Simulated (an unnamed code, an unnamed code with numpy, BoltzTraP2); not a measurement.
# BaH2 (invented, rutile type): Seebeck coefficient, 300 K against p-type doping, fitted and tested on a withheld row

System: BaH2 (invented, rutile type), 2 Ba and 4 H in the cell, space group P4_2/mnm. Cell as run: a = 5.672, b = 5.672, c = 4.338 Å, angles 90.0, 90.0, 90.0°, 6 atoms. From the study “Band extrema and thermoelectric coefficients of BaH2 (invented, rutile type)”.

Method: DFT LDA, scalar-relativistic, plane waves, PAW (unnamed code). Settings shared by all rows: cutoff 420 eV. Semilocal functionals usually give gaps that are too small, and light masses that are too light along with them. Spin–orbit coupling is left out, which can shift and split bands of the heavier elements. The structure was built on a prototype and is not known to exist; its stability against other structures was not tested.

Boltzmann transport in rigid bands with a constant relaxation time, without phonon drag. Mean of the diagonal.

Results; the value marked ? is withheld:

```
p-type doping (cm⁻³)  Seebeck coefficient, 300 K (μV/K)
            1.000e17                              693.4
            1.000e18                                  ?
            3.000e18                              401.8
            1.000e19                              301.5
            3.000e19                              215.5
            1.000e20                              134.2
            3.000e20                               76.1
            1.000e21                               48.7
```

Q: Choose a law, fit it, and give the withheld Seebeck coefficient, 300 K (p-type doping = 1.000e18 cm⁻³).

**Law.** For a non-degenerate semiconductor the Seebeck coefficient moves by (k/e) ln 10 = 198 μV/K for each decade of carriers, a straight line in log10 n. Only rows with |S| over 200 μV/K (a picked bound, near the onset of degeneracy) and past any maximum of |S| are used. In symbols, S = c0 + c1 log10 n, with Seebeck coefficient, 300 K in μV/K.

**Fit.** Least squares on 4 rows: the means are 18.4885 for log10 n and 403.05 for the value; the sums about the means are Sxx = 3.45453 and Sxy = -669.508. So c1 = Sxy/Sxx = -193.806 and c0 = 403.05 − c1 × 18.4885 = 3986.23.

```
p-type doping (cm⁻³)  log10 n  computed     fit  computed − fit
            1.000e17       17     693.4  691.53            1.87
            3.000e18   18.477     401.8  405.28           -3.48
            1.000e19       19     301.5  303.92           -2.42
            3.000e19   19.477     215.5  211.47            4.03
```

The slope is -194 μV/K a decade, 98 % of the non-degenerate 198.

**Prediction.** At p-type doping = 1.000e18 cm⁻³, log10 n = 18, so the law predicts 497.72 μV/K. The computed value is 495.5 μV/K, 2.22 below the prediction (0.4 % of it). The row lies between fitted rows, so this is an interpolation. The miss is smaller than the rms residual of the fit, 3.07.

Wall times in the study that this comes from, which may hold more runs than are used here (unnamed code, LDA, BaH2, 6 atoms, cutoff 420 eV), all on 4 threads of Intel Xeon Platinum 8259CL at 2.50GHz (Skylake/Cascade Lake), shared host:

| run | k-mesh | dense mesh | runs | wall time |
| --- | --- | --- | --- | --- |
| SCF | 4×4×4 | – | 1 | 1.1 s |
| cell relaxation | 4×4×8 | – | 1 | 9.8 s |
| cell relaxation | 6×6×6 | – | 2 | 3.2 to 6.1 s each |
| SCF | 6×6×6 | – | 1 | 4.3 s |
| SCF, dense-mesh levels and bands, from a saved state | 6×6×6 | 10×10×12 | 1 | 6.1 s |
| SCF and states at listed k-points, from a saved state | 6×6×6 | – | 1 | 6.9 s |

[Launcher and loader lines and one remark on files are left out of these logs.]

[Logs are printed without paths, hosts, clocks, repeated set-up lines and the standing remarks that a program may print on its own settings, such as how far it seeks lower states.]

[Hosts, paths, dates, database ids (printed as entryN), source tags and the programs' standing remarks are cut or masked in the printed files.]
